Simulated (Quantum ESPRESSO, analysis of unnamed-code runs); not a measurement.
# SiC (P6_3mc):V_Si (Si site 1), the line between charges 0/−1 (Quantum ESPRESSO)

How strongly does a change of charge (0/−1) at V_Si (Si site 1) couple to the lattice of SiC (P6_3mc)? Model: a cell of 96 host atoms with 1 Si taken out and 1 V put in.

Calculated with Quantum ESPRESSO 7.5; Quantum ESPRESSO plane-wave DFT, PBE, GBRV 1.5 PBE potentials; two charge states of a defect supercell and the line between their minima.

**1. The starting structure**

The cell holds 96 atoms: 47 Si, 48 C and 1 V. Cell: a = 10.714 Å, b = 10.714 Å, c = 10.126 Å, α = 90.0°, β = 90.0°, γ = 120.0°. It derives from SiC. Nearest the centre at fractional (0.500, 0.500, 0.500): V73 at 0.01 Å, C92 at 1.88 Å, C67 at 1.88 Å, C45 at 1.90 Å, C88 at 1.90 Å, Si9 at 3.07 Å, Si3 at 3.08 Å, Si80 at 3.08 Å.

The host's cell was relaxed beforehand at this level; the supercell's shortest repeat is 10.1 Å, and it is sampled at the zone centre.

**2. Relaxation at charge 0**

Each charge is relaxed from slightly displaced atoms, without symmetry and at a held total moment; a net charge is offset by a uniform background.

Contents of pw.in:

```
&CONTROL
  calculation = 'relax'
  prefix = 'pwscf'
  outdir = './tmp'
  pseudo_dir = './pseudo'
  tprnfor = .true.
  disk_io = 'low'
  nstep = 90
  forc_conv_thr = 0.00047
  etot_conv_thr = 0.0001
/
&SYSTEM
  ibrav = 0
  nat = 96
  ntyp = 3
  ecutwfc = 45
  ecutrho = 360
  nbnd = 205
  occupations = 'smearing'
  smearing = 'fd'
  degauss = 0.00073499
  nspin = 2
  starting_magnetization(1) = 0.125
  starting_magnetization(2) = 0.125
  starting_magnetization(3) = 0.0385
  tot_magnetization = 1
  nosym = .true.
/
&ELECTRONS
  conv_thr = 1d-07
  electron_maxstep = 100
  mixing_beta = 0.3
/
&IONS
  ion_dynamics = 'bfgs'
/
ATOMIC_SPECIES
Si    28.0850 si_pbe_v1.uspp.F.UPF
C     12.0110 c_pbe_v1.2.uspp.F.UPF
V     50.9415 v_pbe_v1.4.uspp.F.UPF
CELL_PARAMETERS angstrom
   9.2789705909    5.3572160377    0.0000000000
  -9.2789705909    5.3572160377    0.0000000000
   0.0000000000    0.0000000000   10.1255625179
ATOMIC_POSITIONS angstrom
Si     0.0000184523    0.0044811831    5.0571653253
Si    -1.5598539764    2.6717879571    5.0464026948
Si     1.5473972528    2.6987112475    5.0538942954
[... 1 atom line left out ...]
Si     0.0015811980    1.7717816675    2.5299057792
[... 3 atom lines left out ...]
Si     0.0023512821    3.5686733853    7.5553752906
[... 5 atom lines left out ...]
C      1.5281192614    2.6797501223    1.9168826967
[... 1 atom line left out ...]
C     -1.5561171547    2.7086142670    6.9707326355
C      1.5285057653    2.6797257623    6.9679490836
[... 1 atom line left out ...]
C      0.0100086976    1.8073165270    4.4243018882
[... 6 atom lines left out ...]
Si    -3.0967431277    5.3800689787    5.0548570190
[... 2 atom lines left out ...]
Si    -1.5531488320    4.4818386236    2.5401408841
[... 1 atom line left out ...]
Si    -3.0772082864    3.5713963561    7.6018774216
[... 9 atom lines left out ...]
C     -3.1229563911    5.3402449256    6.9647413368
[... 2 atom lines left out ...]
C     -1.5445308455    4.4412941829    4.4531740532
[... 4 atom lines left out ...]
Si     3.0906788831    5.3717048619    5.0614772621
[... 1 atom line left out ...]
Si     1.5466144695    4.4587177044    2.5258457308
[... 2 atom lines left out ...]
Si     3.1140992954    3.5496669850    7.5899988586
[... 6 atom lines left out ...]
C      3.0884621826    5.3549443829    1.8968336688
[... 2 atom lines left out ...]
C      3.1074869037    5.3551054117    6.9674269974
[... 1 atom line left out ...]
C      1.5396608183    4.4870713017    4.4157379261
[... 5 atom lines left out ...]
V     -0.0036870461    5.3577940591    5.0483696591
Si    -1.5691975149    8.0333242337    5.0467017628
Si     1.5218428790    8.0434092726    5.0603564137
Si    -3.0868922844    7.1281153017    2.5204736747
Si    -0.0149856612    7.1296550978    2.5332756754
Si     3.0812455626    7.1482957202    2.5354408955
Si    -1.5161176682    6.2291935327    7.6064452220
Si     1.5451527942    6.2498749224    7.5713787290
Si    -0.0069028914    8.9398413461    7.5918895107
[... 3 atom lines left out ...]
C      0.0200033978    5.3579228363    1.8789121598
[... 2 atom lines left out ...]
C      0.0120810847    5.3655045471    6.9625343103
C     -1.5621381242    8.0434906880    6.9490350337
C      1.5629027839    8.0167582942    6.9572344252
C     -3.0931005867    7.1230850426    4.4602663966
C      0.0219060857    7.1360009694    4.4460126394
C      3.0986703229    7.1037513339    4.4381927922
[... 2 atom lines left out ...]
C      0.0050164217    8.9286100617    9.5201333184
K_POINTS gamma
```

Launch:

```
> OMP_NUM_THREADS=1 mpirun -n 8 pw.x -in pw.in > pw.out
```

Output:

```text
[shortened: banners, details of potentials and solvers, and blank lines are left out]
     gamma-point specific algorithms are used
     one sub-group per band group will be used
     scalapack distributed-memory algorithm (size of sub-group:  2*  2 procs)
     bravais-lattice index     =            0
     lattice parameter (alat)  =      20.2473  a.u.
     unit-cell volume          =    6793.3613 (a.u.)^3
     number of atoms/cell      =           96
     number of atomic types    =            3
     number of electrons       =       393.00 (up: 197.00, down: 196.00)
     number of Kohn-Sham states=          205
     kinetic-energy cutoff     =      45.0000  Ry
     charge density cutoff     =     360.0000  Ry
     scf convergence threshold =      1.0E-07
     mixing beta               =       0.3000
     number of iterations used =            8  plain     mixing
     energy convergence thresh.=      1.0E-04
     force convergence thresh. =      4.7E-04
     Exchange-correlation=  SLA  PW   PBX  PBC
                           (   1   4   3   4   0   0   0)
     nstep                     =           90
     crystal axes: (cart. coord. in units of alat)
               a(1) = (   0.866025   0.500000   0.000000 )
               a(2) = (  -0.866025   0.500000   0.000000 )
               a(3) = (   0.000000   0.000000   0.945040 )
     PseudoPot. # 1 for Si read from file:
     si_pbe_v1.uspp.F.UPF
     Pseudo is Ultrasoft + core correction, Zval =  4.0
[...]
PseudoPot. # 2 for C  read from file:
     c_pbe_v1.2.uspp.F.UPF
     Pseudo is Ultrasoft + core correction, Zval =  4.0
     PseudoPot. # 3 for V  read from file:
     v_pbe_v1.4.uspp.F.UPF
     Pseudo is Ultrasoft + core correction, Zval = 13.0
[...]
atomic species   valence    mass     pseudopotential
     Si                4.00    28.08500     Si( 1.00)
     C                 4.00    12.01100     C ( 1.00)
     V                13.00    50.94150     V ( 1.00)
     Starting magnetic structure
     atomic species   magnetization
     Si              0.125
     C               0.125
     V               0.038
     No symmetry found
     site n.     atom                  positions (alat units)
         1        Si     tau(   1) = (   0.0000017   0.0004182   0.4719956  )
         2        Si     tau(   2) = (  -0.1455844   0.2493635   0.4709911  )
         3        Si     tau(   3) = (   0.1444218   0.2518763   0.4716903  )
         4        Si     tau(   4) = (  -0.2895438   0.1673524   0.2366619  )
[...]
number of k points=     1  Fermi-Dirac smearing, width (Ry)=  0.0007
                       cart. coord. in units 2pi/alat
        k(    1) = (   0.0000000   0.0000000   0.0000000), wk =   1.0000000
     Dense  grid:   391780 G-vectors     FFT dimensions: ( 125, 125, 120)
     Smooth grid:   138611 G-vectors     FFT dimensions: (  90,  90,  81)
     Generating pointlists ...
     new r_m :   0.0706 (alat units)  1.4291 (a.u.) for type    1
     new r_m :   0.0706 (alat units)  1.4291 (a.u.) for type    2
     new r_m :   0.0723 (alat units)  1.4636 (a.u.) for type    3
     starting charge     392.9653, renormalised to     393.0000
     Self-consistent Calculation
     iteration #  1     ecut=    45.00 Ry     beta= 0.30
     total energy              =   -1147.08531487 Ry
     estimated scf accuracy    <      20.97493246 Ry
     total magnetization       =     1.00 Bohr mag/cell
     absolute magnetization    =     2.79 Bohr mag/cell
     iteration #  2     ecut=    45.00 Ry     beta= 0.30
     total energy              =   -1147.87323129 Ry
     estimated scf accuracy    <       3.20392216 Ry
     total magnetization       =     1.00 Bohr mag/cell
[...]
[... 124 further cycles ...]
[...]
iteration #  9     ecut=    45.00 Ry     beta= 0.30
     total energy              =   -1148.89332827 Ry
     estimated scf accuracy    <          1.5E-09 Ry
     total magnetization       =     1.00 Bohr mag/cell
     absolute magnetization    =     1.28 Bohr mag/cell
     iteration # 10     ecut=    45.00 Ry     beta= 0.30
     Magnetic moment per site  (integrated on atomic sphere of radius R)
     atom   1 (R=0.071)  charge=  0.8441  magn=  0.0001
     atom   2 (R=0.071)  charge=  0.8480  magn=  0.0050
     atom   3 (R=0.071)  charge=  0.8478  magn=  0.0049
     atom   4 (R=0.071)  charge=  0.8427  magn=  0.0001
[...]
End of self-consistent calculation
 ------ SPIN UP ------------
          k = 0.0000 0.0000 0.0000 ( 17331 PWs)   bands (ev):
   -54.2506 -28.3115 -28.0903 -28.0571  -5.9040  -4.7594  -4.7147  -4.5532
    -4.5468  -4.5466  -4.5239  -4.5225  -4.3231  -3.4462  -3.4445  -3.4435
    -3.4409  -3.4407  -3.4151  -3.4062  -3.4054  -3.3582  -3.3577  -3.3499
    -3.0126  -2.5607  -2.5601  -2.4584  -2.3284  -1.9958  -1.9925  -1.9921
[...]
------ SPIN DOWN ----------
          k = 0.0000 0.0000 0.0000 ( 17331 PWs)   bands (ev):
   -53.3221 -27.9332 -26.9057 -26.8646  -5.9026  -4.7584  -4.7137  -4.5527
    -4.5461  -4.5459  -4.5219  -4.5212  -4.3206  -3.4444  -3.4434  -3.4432
    -3.4403  -3.4402  -3.4147  -3.4053  -3.4050  -3.3567  -3.3564  -3.3483
    -3.0094  -2.5601  -2.5590  -2.4577  -2.3267  -1.9957  -1.9931  -1.9905
[...]
the spin up/dw Fermi energies are    10.8618   10.6522 ev
!    total energy              =   -1148.89332827 Ry
     estimated scf accuracy    <          8.2E-10 Ry
     smearing contrib. (-TS)   =      -0.00001059 Ry
     internal energy E=F+TS    =   -1148.89331769 Ry
     The total energy is F=E-TS. E is the sum of the following terms:
     one-electron contribution =     143.70557255 Ry
     hartree contribution      =     173.93588580 Ry
     xc contribution           =    -404.19876776 Ry
     ewald contribution        =   -1062.33600827 Ry
     total magnetization       =     1.00 Bohr mag/cell
     absolute magnetization    =     1.28 Bohr mag/cell
     convergence has been achieved in  10 iterations
     Forces acting on atoms (cartesian axes, Ry/au):
     atom    1 type  1   force =     0.00008305   -0.00018609    0.00003977
     atom    2 type  1   force =    -0.00031613   -0.00014337   -0.00011253
     atom    3 type  1   force =    -0.00000888   -0.00025154   -0.00000695
     atom    4 type  1   force =     0.00022126    0.00013774   -0.00007169
[...]
Total force =     0.002381     Total SCF correction =     0.000032
     Energy error            =      1.5E-05 Ry
     Gradient error          =      4.1E-04 Ry/Bohr
     bfgs converged in  11 scf cycles and  10 bfgs steps
     (criteria: energy <  1.0E-04 Ry, force <  4.7E-04 Ry/Bohr)
     End of BFGS Geometry Optimization
     Final energy             =   -1148.8933282748 Ry
Begin final coordinates
ATOMIC_POSITIONS (angstrom)
Si              -0.0031854604       -0.0042914807        5.0639678542
Si              -1.5557072450        2.6544282637        5.0663467938
Si               1.5498278598        2.6547605659        5.0658987126
Si              -3.0973892902        1.7808199924        2.5289308249
[...]
End final coordinates
   JOB DONE.
```

The job ended after 12 min (8 MPI ranks of Arm Neoverse V2, shared host; peak memory 3.1 GiB; 1.6 h of CPU time).

Step by step:

```csv
step,energy less that of the first step (eV)
0,0.0000
1,-0.8265
2,-0.9969
3,-1.0309
4,-1.0498
5,-1.0550
6,-1.0581
7,-1.0593
8,-1.0600
9,-1.0603
10,-1.0605
```

The atoms that moved most (Å):

```csv
atom,dx,dy,dz,length
C67,0.067,-0.079,-0.017,0.105
C92,-0.025,0.098,-0.021,0.103
C45,-0.068,-0.033,-0.053,0.092
Si84,0.029,0.050,0.011,0.059
Si79,-0.046,0.027,-0.007,0.054
C88,-0.016,0.007,0.051,0.054
C43,0.039,-0.005,0.029,0.049
C69,-0.042,-0.015,0.020,0.048
```

Levels next to the filling edge at the end (bands from 1, the run's own zero):

```csv
spin,band,energy (eV),filled by count
up,193,8.849,yes
up,194,9.313,yes
up,195,9.361,yes
up,196,9.366,yes
up,197,10.792,yes
up,198,10.932,no
up,199,11.473,no
up,200,11.491,no
up,201,11.637,no
up,202,11.719,no
down,192,8.865,yes
down,193,8.868,yes
down,194,9.320,yes
down,195,9.369,yes
down,196,9.372,yes
down,197,11.374,no
down,198,11.558,no
down,199,11.562,no
down,200,11.674,no
down,201,11.691,no
```

From the first step to the last the energy fell by 1.061 eV, and the largest move was 0.10 Å (C67 and 1 other atom alike).

**3. Relaxation at charge −1**

The state with one electron more starts from the ideal cell with other random displacements.

Contents of pw.in:

```
&CONTROL
  calculation = 'relax'
  prefix = 'pwscf'
  outdir = './tmp'
  pseudo_dir = './pseudo'
  tprnfor = .true.
  disk_io = 'low'
  nstep = 90
  forc_conv_thr = 0.00047
  etot_conv_thr = 0.0001
/
&SYSTEM
  ibrav = 0
  nat = 96
  ntyp = 3
  ecutwfc = 45
  ecutrho = 360
  nbnd = 206
  occupations = 'smearing'
  smearing = 'fd'
  degauss = 0.00073499
  nspin = 2
  starting_magnetization(1) = 0.125
  starting_magnetization(2) = 0.125
  starting_magnetization(3) = 0.0385
  tot_magnetization = 2
  tot_charge = -1
  nosym = .true.
/
&ELECTRONS
  conv_thr = 1d-07
  electron_maxstep = 100
  mixing_beta = 0.3
/
&IONS
  ion_dynamics = 'bfgs'
/
ATOMIC_SPECIES
Si    28.0850 si_pbe_v1.uspp.F.UPF
C     12.0110 c_pbe_v1.2.uspp.F.UPF
V     50.9415 v_pbe_v1.4.uspp.F.UPF
CELL_PARAMETERS angstrom
   9.2789705909    5.3572160377    0.0000000000
  -9.2789705909    5.3572160377    0.0000000000
   0.0000000000    0.0000000000   10.1255625179
ATOMIC_POSITIONS angstrom
Si    -0.0083287189   -0.0058414546    5.0340260680
Si    -1.5229585111    2.6930730044    5.0750301138
[... 42 atom lines left out ...]
C     -1.5440374958    4.4392764197    4.4286938147
[... 21 atom lines left out ...]
C      1.5231331514    4.4491673120    4.4144161868
[... 5 atom lines left out ...]
V      0.0123086803    5.3511910154    5.0482248076
[... 14 atom lines left out ...]
C     -0.0180620413    5.3607498863    6.9614470232
[... 3 atom lines left out ...]
C     -0.0038919166    7.1525106008    4.4408964106
[... 3 atom lines left out ...]
C     -0.0379877789    8.9343514982    9.4748161917
K_POINTS gamma
```

Output:

```text
[shortened: banners, details of potentials and solvers, and blank lines are left out]
[banner, memory and clock lines left out]
     gamma-point specific algorithms are used
     one sub-group per band group will be used
     bravais-lattice index     =            0
     lattice parameter (alat)  =      20.2473  a.u.
     unit-cell volume          =    6793.3613 (a.u.)^3
     number of atoms/cell      =           96
     number of atomic types    =            3
     number of electrons       =       394.00 (up: 198.00, down: 196.00)
     number of Kohn-Sham states=          206
     kinetic-energy cutoff     =      45.0000  Ry
     charge density cutoff     =     360.0000  Ry
     scf convergence threshold =      1.0E-07
     mixing beta               =       0.3000
     number of iterations used =            8  plain     mixing
     energy convergence thresh.=      1.0E-04
     force convergence thresh. =      4.7E-04
     Exchange-correlation=  SLA  PW   PBX  PBC
                           (   1   4   3   4   0   0   0)
     nstep                     =           90
     crystal axes: (cart. coord. in units of alat)
               a(1) = (   0.866025   0.500000   0.000000 )
               a(2) = (  -0.866025   0.500000   0.000000 )
               a(3) = (   0.000000   0.000000   0.945040 )
     PseudoPot. # 1 for Si read from file:
     si_pbe_v1.uspp.F.UPF
     Pseudo is Ultrasoft + core correction, Zval =  4.0
[...]
PseudoPot. # 2 for C  read from file:
     c_pbe_v1.2.uspp.F.UPF
     Pseudo is Ultrasoft + core correction, Zval =  4.0
     PseudoPot. # 3 for V  read from file:
     v_pbe_v1.4.uspp.F.UPF
[...]
number of bfgs steps    =  14
     energy             old  =   -1148.0817712733 Ry
     energy             new  =   -1148.0817779152 Ry
     CASE: energy            _new < energy            _old
     new trust radius        =       0.0019037834 bohr
[...]
ATOMIC_POSITIONS (angstrom)
Si              -0.0039322183        0.0033128659        5.0587699708
[...]
Self-consistent Calculation
     iteration #  1     ecut=    45.00 Ry     beta= 0.30
     total energy              =   -1148.08178106 Ry
     estimated scf accuracy    <       0.00000246 Ry
     total magnetization       =     2.00 Bohr mag/cell
[...]
iteration #  7     ecut=    45.00 Ry     beta= 0.30
[...]
k = 0.0000 0.0000 0.0000 ( 17331 PWs)   bands (ev):
   -53.4209 -27.3593 -27.3381 -27.3379  -5.9344  -4.7859  -4.7420  -4.6082
[...]
k = 0.0000 0.0000 0.0000 ( 17331 PWs)   bands (ev):
   -51.7967 -25.7606 -25.7596 -25.7177  -5.9295  -4.7815  -4.7376  -4.6053
[...]
the spin up/dw Fermi energies are    11.3734   11.0395 ev
!    total energy              =   -1148.08178144 Ry
     estimated scf accuracy    <          7.3E-10 Ry
[...]
total magnetization       =     2.00 Bohr mag/cell
     absolute magnetization    =     2.31 Bohr mag/cell
     convergence has been achieved in   7 iterations
     Forces acting on atoms (cartesian axes, Ry/au):
     atom    1 type  1   force =    -0.00001647    0.00004153    0.00007957
[...]
Total force =     0.001170     Total SCF correction =     0.000032
[...]
bfgs converged in  16 scf cycles and  15 bfgs steps
[...]
End of BFGS Geometry Optimization
     Final energy             =   -1148.0817814413 Ry
[...]
ATOMIC_POSITIONS (angstrom)
Si              -0.0039322183        0.0033128659        5.0587699708
```

Run time: 15 min. Hardware: 8 MPI ranks; peak memory 3.1 GiB; 2 h of CPU time.

[end of part 1 of 2]

[Logs are printed without paths, hosts, clocks, repeated set-up lines and the standing remarks that a program may print on its own settings, such as how far it seeks lower states.]

[Hosts, paths, dates, database ids (printed as entryN), source tags and the programs' standing remarks are cut or masked in the printed files.]
